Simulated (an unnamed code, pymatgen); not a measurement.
**MoAs₃PPt: calculated diffraction lines**

```
sample
1.0
    8.4737583000     0.0000000000     0.0000000000
    0.0000000000     3.9152821800     0.0000000000
   -4.0911585900     0.0000000000     6.3518013600
Pt Mo As P
2 2 6 2
Direct
0.67332000 0.50000000 0.24386000
0.17332000 0.00000000 0.24386000
0.35723000 0.50000000 0.80073000
0.85723000 0.00000000 0.80073000
0.15106000 0.00000000 0.56333000
0.90653000 0.50000000 0.08998000
0.08211000 0.50000000 0.85038000
0.65106000 0.50000000 0.56333000
0.40653000 0.00000000 0.08998000
0.58211000 0.00000000 0.85038000
0.83206000 0.00000000 0.45323000
0.33206000 0.50000000 0.45323000
```

The structure is made up (other elements in a known structure type) and was relaxed with DFT (PBE) in that symmetry; it need not be stable.

Give the powder pattern for neutrons of λ = 1 Å, 2θ from 2° to 25° (lines of intensity 0.5 or more; no thermal factor).

| 2θ (°) | d (Å) | I | hkl |
| --- | --- | --- | --- |
| 13.558 | 4.2358 | 17.8 | 2 0 -1 |
| 16.139 | 3.5620 | 4.7 | 200 |
| 16.487 | 3.4873 | 4.9 | 2 0 -2 |
| 16.758 | 3.4312 | 7.4 | 110 |
| 16.843 | 3.4141 | 2.1 | 1 1 -1 |
| 18.116 | 3.1759 | 2.8 | 002 |
| 21.065 | 2.7353 | 100.0 | 111 |
| 21.268 | 2.7095 | 22.2 | 1 1 -2 |
| 22.442 | 2.5694 | 8.2 | 201 |
| 22.949 | 2.5135 | 46.2 | 2 0 -3 |

The strongest lines are 111 at 21.07°, 2 0 -3 at 22.95° and 1 1 -2 at 21.27°. Calculated with pymatgen: kinematic powder neutron diffraction, constant wavelength, bound coherent scattering lengths of natural elements, Lorentz factor 1/(sin² θ cos θ), nuclear scattering alone.

Intensity goes as |F|² × multiplicity × Lorentz factor, with F = Σ b exp(−B s²) × Σ exp 2πi(hx + ky + lz) over the elements, s = sin θ/λ (b in fm):

| hkl | s (Å⁻¹) | Pt: b·T × phase sum | Mo: b·T × phase sum | As: b·T × phase sum | P: b·T × phase sum | abs F | m | L | I |
| --- | --- | --- | --- | --- | --- | --- | --- | --- | --- |
| 111 | 0.183 | 9.60 × (-1.74+0.99i) | 6.71 × (-1.09-1.67i) | 6.58 × (-4.27-1.08i) | 5.13 × (-0.44+1.95i) | 54.3 | 4 | 30.4 | 100.0 |
| 110 | 0.146 | 9.60 × (0.93+1.77i) | 6.71 × (1.25-1.56i) | 6.58 × (-2.24+1.75i) | 5.13 × (0.99-1.74i) | 11.8 | 4 | 47.6 | 7.4 |
| 002 | 0.157 | 9.60 × (-1.99+0.15i) | 6.71 × (-1.61-1.19i) | 6.58 × (1.64+1.33i) | 5.13 × (1.66-1.11i) | 11.1 | 2 | 40.9 | 2.8 |

For 111, |F| is 66 % of what all atoms in phase would give; for 002 it is 14 %.

Wall times of the underlying runs (MoAs3PPt), all on 4 threads of Intel Xeon Platinum 8488C (Sapphire Rapids), shared host:

| program | run | level | atoms | k-mesh | cutoff | wall time |
| --- | --- | --- | --- | --- | --- | --- |
| pymatgen | neutron powder pattern | – | – | – | – | 1.3 s |
| unnamed code | cell relaxation | PBE | 6 | 9×9×4 | 420 eV | 4.9 min |

[Logs are printed without paths, hosts, clocks, repeated set-up lines and the standing remarks that a program may print on its own settings, such as how far it seeks lower states.]

[A formula made up here can match a known compound.]
